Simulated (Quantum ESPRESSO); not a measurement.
# Band extrema and thermoelectric coefficients of PbS, part 4 of 5

How do electrons and holes move in PbS? Find the band edges, their curvature and the transport coefficients against doping.

Quantum ESPRESSO 7.5; DFT PBEsol, scalar-relativistic, plane waves, GBRV ultrasoft pseudopotentials.

So far, gap on the ground-state mesh (eV): step 2 (a first look on a coarse mesh) 0.269; step 3 (relaxing the structure) 0.194. The relaxed cell has a = 5.898 Å (conventional setting).

### 5. Bands over the whole zone

Transport needs the bands over the whole zone. They are solved at fixed density on 18×18×18 points, with empty bands.

Input file nscf.in:

```
&control
  verbosity = 'high'
   calculation = 'nscf'
   prefix = 'x'
   outdir = './tmp'
   pseudo_dir = './pseudo'
/
&system
  nbnd = 18
   ibrav = 0
   nat = 2
   ntyp = 2
   ecutwfc = 40.0
   ecutrho = 240.0
   occupations = 'smearing'
   smearing = 'gaussian'
   degauss = 0.002
/
&electrons
  diago_full_acc = .true.
  diago_thr_init = 1.0d-9
   conv_thr = 1.0d-12
   mixing_beta = 0.7
   electron_maxstep = 100
/
ATOMIC_SPECIES
 S      32.0600  S.upf
 Pb    207.2000  Pb.upf
CELL_PARAMETERS angstrom
     0.000000000    2.949017855    2.949017855
     2.949017855    0.000000000    2.949017855
     2.949017855    2.949017855    0.000000000
ATOMIC_POSITIONS crystal
 S      0.000000000   0.000000000   0.000000000
 Pb     0.500000000   0.500000000   0.500000000
K_POINTS automatic
 18 18 18 0 0 0
```

Command:

```
OMP_NUM_THREADS=1 mpirun -n 4 pw.x -nk 4 -in nscf.in > nscf.out
```

Log:

```text
[banner, memory and clock lines left out]
Program PWSCF v.7.5

     Atomic positions and unit cell read from directory:
     ./tmp/x.save/

     Message from routine setup:
     using ibrav=0 with symmetry is DISCOURAGED, use correct ibrav instead

     G-vector sticks info

     bravais-lattice index     =            0
     lattice parameter (alat)  =       7.8812  a.u.
     unit-cell volume          =     346.1456 (a.u.)^3
     number of atoms/cell      =            2
     number of atomic types    =            2
     number of electrons       =        20.00
     number of Kohn-Sham states=           18
     kinetic-energy cutoff     =      40.0000  Ry
     charge density cutoff     =     240.0000  Ry
     Exchange-correlation= SLA  PW   PSX  PSC
                           (   1   4  10   8   0   0   0)

     celldm(1)=   7.881180  celldm(2)=   0.000000  celldm(3)=   0.000000
     celldm(4)=   0.000000  celldm(5)=   0.000000  celldm(6)=   0.000000

     crystal axes: (cart. coord. in units of alat)
               a(1) = (   0.000000   0.707107   0.707107 )
               a(2) = (   0.707107   0.000000   0.707107 )
               a(3) = (   0.707107   0.707107   0.000000 )

     reciprocal axes: (cart. coord. in units 2 pi/alat)
               b(1) = ( -0.707107  0.707107  0.707107 )
               b(2) = (  0.707107 -0.707107  0.707107 )
               b(3) = (  0.707107  0.707107 -0.707107 )

     PseudoPot. # 1 for S  read from file:
     ./pseudo/S.upf
     Pseudo is Ultrasoft + core correction, Zval =  6.0
     Using radial grid of  907 points,  6 beta functions with:
                l(1) =   0
                l(2) =   0
                l(3) =   1
                l(4) =   1
                l(5) =   2
                l(6) =   2
     Q(r) pseudized with  8 coefficients,  rinner =    1.300   1.300   1.300
                                                       1.300   1.300

     PseudoPot. # 2 for Pb read from file:
     ./pseudo/Pb.upf
     Pseudo is Ultrasoft + core correction, Zval = 14.0
     Using radial grid of  899 points,  6 beta functions with:
                l(1) =   0
                l(2) =   0
                l(3) =   1
                l(4) =   1
                l(5) =   2
                l(6) =   2
     Q(r) pseudized with  6 coefficients,  rinner =    1.000   1.000   1.000
                                                       1.000   1.000

     atomic species   valence    mass     pseudopotential
     S                 6.00    32.06000     S ( 1.00)
     Pb               14.00   207.20000     Pb( 1.00)

     48 Sym. Ops., with inversion, found

   Cartesian axes

     site n.     atom                  positions (alat units)
         1        S      tau(   1) = (   0.0000000   0.0000000   0.0000000  )
         2        Pb     tau(   2) = (   0.7071068   0.7071068   0.7071068  )

   Crystallographic axes

     site n.     atom                  positions (cryst. coord.)
         1        S      tau(   1) = (  0.0000000  0.0000000  0.0000000  )
         2        Pb     tau(   2) = (  0.5000000  0.5000000  0.5000000  )

     number of k points=   195  Gaussian smearing, width (Ry)=  0.0020
                       cart. coord. in units 2pi/alat
        k(    1) = (   0.0000000   0.0000000   0.0000000), wk =   0.0003429
        k(    2) = (   0.0392837   0.0392837  -0.0392837), wk =   0.0027435
        k(    3) = (   0.0785674   0.0785674  -0.0785674), wk =   0.0027435
        k(    4) = (   0.1178511   0.1178511  -0.1178511), wk =   0.0027435
        k(    5) = (   0.1571348   0.1571348  -0.1571348), wk =   0.0027435
        k(    6) = (   0.1964186   0.1964186  -0.1964186), wk =   0.0027435
        [...]

                       cryst. coord.
        k(    1) = (   0.0000000   0.0000000   0.0000000), wk =   0.0003429
        k(    2) = (  -0.0000000  -0.0000000   0.0555556), wk =   0.0027435
        k(    3) = (  -0.0000000  -0.0000000   0.1111111), wk =   0.0027435
        k(    4) = (   0.0000000   0.0000000   0.1666667), wk =   0.0027435
        k(    5) = (  -0.0000000  -0.0000000   0.2222222), wk =   0.0027435
        k(    6) = (  -0.0000000  -0.0000000   0.2777778), wk =   0.0027435
        [...]

     Dense  grid:    21883 G-vectors     FFT dimensions: (  40,  40,  40)

     Smooth grid:    11791 G-vectors     FFT dimensions: (  32,  32,  32)

     Dynamical RAM for                 wfc:       0.41 MB

     Dynamical RAM for     wfc (w. buffer):       0.41 MB

     Dynamical RAM for           str. fact:       0.67 MB

     Dynamical RAM for           local pot:       0.00 MB

     Dynamical RAM for          nlocal pot:       0.81 MB

     Dynamical RAM for                qrad:       2.49 MB

     Dynamical RAM for          rho,v,vnew:       2.47 MB

     Dynamical RAM for           G-vectors:       1.34 MB

     Dynamical RAM for          h,s,v(r/c):       0.06 MB

     Dynamical RAM for          <psi|beta>:       0.01 MB

     Dynamical RAM for                 psi:       0.81 MB

     Dynamical RAM for                hpsi:       0.81 MB

     Dynamical RAM for                spsi:       0.81 MB

     Dynamical RAM for      wfcinit/wfcrot:       0.82 MB

     Dynamical RAM for           addusdens:      15.86 MB

     Check: negative core charge=   -0.000005

     The potential is recalculated from file :
     ./tmp/x.save/charge-density

     negative rho (up, down):  1.604E-02 0.000E+00
     Starting wfcs are   13 randomized atomic wfcs +    5 random wfcs

     Band Structure Calculation
     Davidson diagonalization with overlap

     Computing kpt #:     1  of    49 on this pool

     Computing kpt #:     2  of    49 on this pool

     Computing kpt #:     3  of    49 on this pool

     Computing kpt #:     4  of    49 on this pool

     Computing kpt #:     5  of    49 on this pool

     Computing kpt #:     6  of    49 on this pool

     Computing kpt #:     7  of    49 on this pool

     Computing kpt #:     8  of    49 on this pool

     Computing kpt #:     9  of    49 on this pool

     Computing kpt #:    10  of    49 on this pool

     Computing kpt #:    11  of    49 on this pool
     c_bands:  1 eigenvalues not converged

     Computing kpt #:    12  of    49 on this pool

     Computing kpt #:    13  of    49 on this pool

     Computing kpt #:    14  of    49 on this pool

     Computing kpt #:    15  of    49 on this pool

     Computing kpt #:    16  of    49 on this pool

[...]
c_bands:  1 eigenvalues not converged

[...]
Computing kpt #:    42  of    49 on this pool

     Computing kpt #:    43  of    49 on this pool

     Computing kpt #:    44  of    49 on this pool

     Computing kpt #:    45  of    49 on this pool

     Computing kpt #:    46  of    49 on this pool

     Computing kpt #:    47  of    49 on this pool

     Computing kpt #:    48  of    49 on this pool

     Computing kpt #:    49  of    49 on this pool

     ethr =  1.00E-09,  avg # of iterations = 88.9

     End of band structure calculation

          k = 0.0000 0.0000 0.0000 (  1459 PWs)   bands (ev):

    -8.0222  -8.0222  -8.0222  -8.0083  -8.0083  -4.9881   2.7370   6.5138
     6.5138   6.5138  13.9769  13.9769  13.9769  15.3345  15.3345  15.3345
    16.8376  17.1784

          k = 0.0393 0.0393-0.0393 (  1459 PWs)   bands (ev):

    -8.0221  -8.0213  -8.0213  -8.0088  -8.0088  -4.9604   2.6322   6.5225
     6.5225   6.5944  13.6149  13.7687  13.7687  15.3451  15.4277  15.4277
    16.8480  17.4902

          k = 0.0786 0.0786-0.0786 (  1456 PWs)   bands (ev):

    -8.0217  -8.0197  -8.0197  -8.0089  -8.0089  -4.8783   2.3469   6.5483
     6.5483   6.8074  12.8857  13.2919  13.2919  15.2980  15.6469  15.6469
    16.8624  18.2207

          k = 0.1179 0.1179-0.1179 (  1453 PWs)   bands (ev):

    -8.0213  -8.0213  -8.0211  -8.0053  -8.0053  -4.7449   1.9418   6.5907
     6.5907   7.0944  12.1047  12.7293  12.7293  15.2738  15.9523  15.9523
    16.8707  19.1108

     [... levels at further points cut ...]
          k =-0.7071 0.3143-0.0000 (  1476 PWs)   bands (ev):

    -8.1336  -8.0128  -8.0060  -7.9963  -7.9557  -3.1671   0.7294   4.0158
     4.3238   7.5964  11.0132  13.1964  13.5211  16.4082  16.8713  17.3458
    20.6504  20.8068

     the Fermi energy is     8.8812 ev
     (compare with:     8.8813 eV, computed in scf)

     XML data file, pseudopotentials, collected wavefunctions
```

Wall time 21 s (4 MPI ranks of AMD EPYC 9R14 (Zen 4), shared host); peak memory 0.08 GiB.

This step gave:

```yaml
gap_on_the_band_mesh: 0.1937 eV
```

### 6. Bands along a path

The levels are followed along a path through the zone.

A path through the symmetry points, for the eye.

bands.in, as its differences from nscf.in of step 5:

```diff
@@ -2,3 +2,3 @@
   verbosity = 'high'
-   calculation = 'nscf'
+   calculation = 'bands'
    prefix = 'x'
@@ -35,3 +35,12 @@
  Pb     0.500000000   0.500000000   0.500000000
-K_POINTS automatic
- 18 18 18 0 0 0
+K_POINTS crystal
+ 50
+   0.000000000  0.000000000  0.000000000 1
+   0.062500000  0.000000000  0.062500000 1
+   0.125000000  0.000000000  0.125000000 1
+   0.187500000  0.000000000  0.187500000 1
+   0.250000000  0.000000000  0.250000000 1
+   0.312500000  0.000000000  0.312500000 1
+   0.375000000  0.000000000  0.375000000 1
+   0.437500000  0.000000000  0.437500000 1
+      [... 42 more points cut here ...]
```

Command:

```
OMP_NUM_THREADS=1 mpirun -n 4 pw.x -nk 4 -in bands.in > bands.out
```

Log:

```text
[banner, memory and clock lines left out]
Program PWSCF v.7.5

     Atomic positions and unit cell read from directory:
     ./tmp/x.save/

     Message from routine setup:
     using ibrav=0 with symmetry is DISCOURAGED, use correct ibrav instead

     G-vector sticks info

     bravais-lattice index     =            0
     lattice parameter (alat)  =       7.8812  a.u.
     unit-cell volume          =     346.1456 (a.u.)^3
     number of atoms/cell      =            2
     number of atomic types    =            2
     number of electrons       =        20.00
     number of Kohn-Sham states=           18
     kinetic-energy cutoff     =      40.0000  Ry
     charge density cutoff     =     240.0000  Ry
     Exchange-correlation= SLA  PW   PSX  PSC
                           (   1   4  10   8   0   0   0)

     celldm(1)=   7.881180  celldm(2)=   0.000000  celldm(3)=   0.000000
     celldm(4)=   0.000000  celldm(5)=   0.000000  celldm(6)=   0.000000

     crystal axes: (cart. coord. in units of alat)
               a(1) = (   0.000000   0.707107   0.707107 )
               a(2) = (   0.707107   0.000000   0.707107 )
               a(3) = (   0.707107   0.707107   0.000000 )

     reciprocal axes: (cart. coord. in units 2 pi/alat)
               b(1) = ( -0.707107  0.707107  0.707107 )
               b(2) = (  0.707107 -0.707107  0.707107 )
               b(3) = (  0.707107  0.707107 -0.707107 )

     PseudoPot. # 1 for S  read from file:
     ./pseudo/S.upf
     Pseudo is Ultrasoft + core correction, Zval =  6.0
     Using radial grid of  907 points,  6 beta functions with:
                l(1) =   0
                l(2) =   0
                l(3) =   1
                l(4) =   1
                l(5) =   2
                l(6) =   2
     Q(r) pseudized with  8 coefficients,  rinner =    1.300   1.300   1.300
                                                       1.300   1.300

     PseudoPot. # 2 for Pb read from file:
     ./pseudo/Pb.upf
     Pseudo is Ultrasoft + core correction, Zval = 14.0
     Using radial grid of  899 points,  6 beta functions with:
                l(1) =   0
                l(2) =   0
                l(3) =   1
                l(4) =   1
                l(5) =   2
                l(6) =   2
     Q(r) pseudized with  6 coefficients,  rinner =    1.000   1.000   1.000
                                                       1.000   1.000

     atomic species   valence    mass     pseudopotential
     S                 6.00    32.06000     S ( 1.00)
     Pb               14.00   207.20000     Pb( 1.00)

     48 Sym. Ops., with inversion, found

   Cartesian axes

     site n.     atom                  positions (alat units)
         1        S      tau(   1) = (   0.0000000   0.0000000   0.0000000  )
         2        Pb     tau(   2) = (   0.7071068   0.7071068   0.7071068  )

   Crystallographic axes

     site n.     atom                  positions (cryst. coord.)
         1        S      tau(   1) = (  0.0000000  0.0000000  0.0000000  )
         2        Pb     tau(   2) = (  0.5000000  0.5000000  0.5000000  )

     number of k points=    50  Gaussian smearing, width (Ry)=  0.0020
                       cart. coord. in units 2pi/alat
        k(    1) = (   0.0000000   0.0000000   0.0000000), wk =   0.0400000
        k(    2) = (   0.0000000   0.0883883   0.0000000), wk =   0.0400000
        k(    3) = (   0.0000000   0.1767767   0.0000000), wk =   0.0400000
        k(    4) = (  -0.0000000   0.2651650   0.0000000), wk =   0.0400000
        k(    5) = (   0.0000000   0.3535534   0.0000000), wk =   0.0400000
        k(    6) = (   0.0000000   0.4419417  -0.0000000), wk =   0.0400000
        [...]

                       cryst. coord.
        k(    1) = (   0.0000000   0.0000000   0.0000000), wk =   0.0400000
        k(    2) = (   0.0625000   0.0000000   0.0625000), wk =   0.0400000
        k(    3) = (   0.1250000   0.0000000   0.1250000), wk =   0.0400000
        k(    4) = (   0.1875000   0.0000000   0.1875000), wk =   0.0400000
        k(    5) = (   0.2500000   0.0000000   0.2500000), wk =   0.0400000
        k(    6) = (   0.3125000   0.0000000   0.3125000), wk =   0.0400000
        [...]

     Dense  grid:    21883 G-vectors     FFT dimensions: (  40,  40,  40)

     Smooth grid:    11791 G-vectors     FFT dimensions: (  32,  32,  32)

     Dynamical RAM for                 wfc:       0.41 MB

     Dynamical RAM for     wfc (w. buffer):       0.41 MB

     Dynamical RAM for           str. fact:       0.67 MB

     Dynamical RAM for           local pot:       0.00 MB

     Dynamical RAM for          nlocal pot:       0.81 MB

     Dynamical RAM for                qrad:       2.49 MB

     Dynamical RAM for          rho,v,vnew:       2.47 MB

     Dynamical RAM for           G-vectors:       1.34 MB

     Dynamical RAM for          h,s,v(r/c):       0.06 MB

     Dynamical RAM for          <psi|beta>:       0.01 MB

     Dynamical RAM for                 psi:       0.81 MB

     Dynamical RAM for                hpsi:       0.81 MB

     Dynamical RAM for                spsi:       0.81 MB

     Dynamical RAM for      wfcinit/wfcrot:       0.82 MB

     Dynamical RAM for           addusdens:      15.86 MB

     Check: negative core charge=   -0.000005

     The potential is recalculated from file :
     ./tmp/x.save/charge-density

     negative rho (up, down):  1.604E-02 0.000E+00
     Starting wfcs are   13 randomized atomic wfcs +    5 random wfcs

     Band Structure Calculation
     Davidson diagonalization with overlap

     Computing kpt #:     1  of    13 on this pool

     Computing kpt #:     2  of    13 on this pool
     c_bands:  2 eigenvalues not converged

     Computing kpt #:     3  of    13 on this pool

     Computing kpt #:     4  of    13 on this pool

     Computing kpt #:     5  of    13 on this pool

     Computing kpt #:     6  of    13 on this pool

     Computing kpt #:     7  of    13 on this pool

     Computing kpt #:     8  of    13 on this pool

     Computing kpt #:     9  of    13 on this pool

     Computing kpt #:    10  of    13 on this pool

     Computing kpt #:    11  of    13 on this pool

     Computing kpt #:    12  of    13 on this pool

     Computing kpt #:    13  of    13 on this pool

     ethr =  1.00E-09,  avg # of iterations = 75.4

     End of band structure calculation

          k = 0.0000 0.0000 0.0000 (  1459 PWs)   bands (ev):

    -8.0222  -8.0222  -8.0222  -8.0083  -8.0083  -4.9881   2.7370   6.5138
     6.5138   6.5138  13.9769  13.9769  13.9769  15.3345  15.3345  15.3345
    16.8376  17.1784

          k = 0.0000 0.0884 0.0000 (  1459 PWs)   bands (ev):

    -8.0233  -8.0198  -8.0198  -8.0114  -8.0072  -4.9412   2.5706   6.4596
     6.4596   6.7737  13.1489  13.8151  13.8151  14.9871  15.7071  15.7071
    16.8472  17.6522

          k = 0.0000 0.1768 0.0000 (  1459 PWs)   bands (ev):

    -8.0263  -8.0221  -8.0129  -8.0129  -8.0042  -4.8007   2.1968   6.3065
     6.3065   7.3510  11.7463  13.6087  13.6087  14.3745  16.5285  16.5285
    16.8541  17.9397

          k =-0.0000 0.2652 0.0000 (  1463 PWs)   bands (ev):

    -8.0429  -8.0309  -8.0025  -8.0025  -7.9996  -4.5696   1.7997   6.0818
     6.0818   7.6544  10.8345  13.5514  13.5514  13.7902  16.8589  17.5522
    17.5522  18.1594

     [... levels at further points cut ...]
          k = 0.0000 0.7071 0.0000 (  1476 PWs)   bands (ev):

    -8.1811  -8.0505  -7.9802  -7.9557  -7.9557  -3.2071   1.5008   3.3682
     5.1934   5.1934  12.4074  14.3472  14.4718  14.4718  16.8694  19.7995
    20.8176  20.8176

     XML data file, pseudopotentials, collected wavefunctions
```

The job ended after 5.8 s (4 MPI ranks; peak memory 0.09 GiB; 22 s of CPU time).

Electronic bands along the path, in eV, zero at the Fermi or highest occupied level of the dense run; v1 is the highest filled band, c1 the lowest empty one:

```csv
point,v3,v2,v1,c1,c2,c3,c4
Γ,-2.37,-2.37,-2.37,5.10,5.10,5.10,6.45
halfway,-3.06,-3.06,-1.91,2.26,4.42,4.78,4.78
X,-5.51,-3.69,-3.69,3.53,5.47,5.59,5.59
halfway,-5.40,-3.55,-3.39,3.60,5.07,5.31,5.43
U,-5.08,-3.17,-2.69,3.14,3.99,4.91,5.99
jump to K,-5.08,-3.17,-2.69,3.14,3.99,4.91,5.99
halfway,-3.34,-1.88,-0.70,1.24,2.31,3.93,7.33
Γ,-2.37,-2.37,-2.37,5.10,5.10,5.10,6.45
halfway,-2.20,-2.20,-1.32,2.15,3.03,3.03,6.58
L,-1.96,-1.96,-0.10,0.10,1.74,1.74,7.99
halfway,-3.69,-3.25,-1.14,1.33,3.23,3.88,7.75
W,-4.71,-4.71,-1.17,1.99,4.48,4.48,7.98
halfway,-5.29,-4.02,-2.60,3.82,3.85,5.16,6.24
X,-5.51,-3.69,-3.69,3.53,5.47,5.59,5.59
```

The electronic bands as a text plot (rows in eV, shown from -5.5 to 4.8 only):

```
    4.6 |  +++++           +       +++  +               ++++  +
    4.1 | +     +++      ++ +++++++      ++            ++  ++
    3.7 |         +++++++          ++    +++          ++     ++++
    3.3 |       ++       +++       ++                ++
    2.8 |  ++                    ++        ++       +
    2.4 |     ++           +++  +            ++      +      +
    2.0 |    +                ++ ++         +  ++ +++   ++++
    1.6 |                   ++               ++  +     +
    1.1 |                     +++                    ++
    0.7 |                                      +    +
    0.3 |                                       ++++
   -0.2 |                                       ****
   -0.6 |                     ***              *    *
   -1.0 |                        **          **      ******
   -1.4 |  ***              **              *              *
   -1.9 |     **           *  *******    ***   *****        *
   -2.3 |**                 **     ************   ***
   -2.7 |  ***           ***     ****               **       *
   -3.2 |     ****      ***     *                    **       *
   -3.6 |         *******                             *        **
   -4.0 |                     **                       *     **
   -4.4 |         *         **                          ** **
   -4.9 |                 **                              ***
   -5.3 |          *******                                   ****
         Γ           X  U|K            Γ         L        W     X
```

On this path the gap is direct, 0.19 eV, with the valence top at L and the conduction bottom at L.

(Continued in part 5 of 5.)

[Launcher and loader lines and one remark on files are left out of these logs.]

[Logs are printed without paths, hosts, clocks, repeated set-up lines and the standing remarks that a program may print on its own settings, such as how far it seeks lower states.]

[Hosts, paths, dates, database ids (printed as entryN), source tags and the programs' standing remarks are cut or masked in the printed files.]
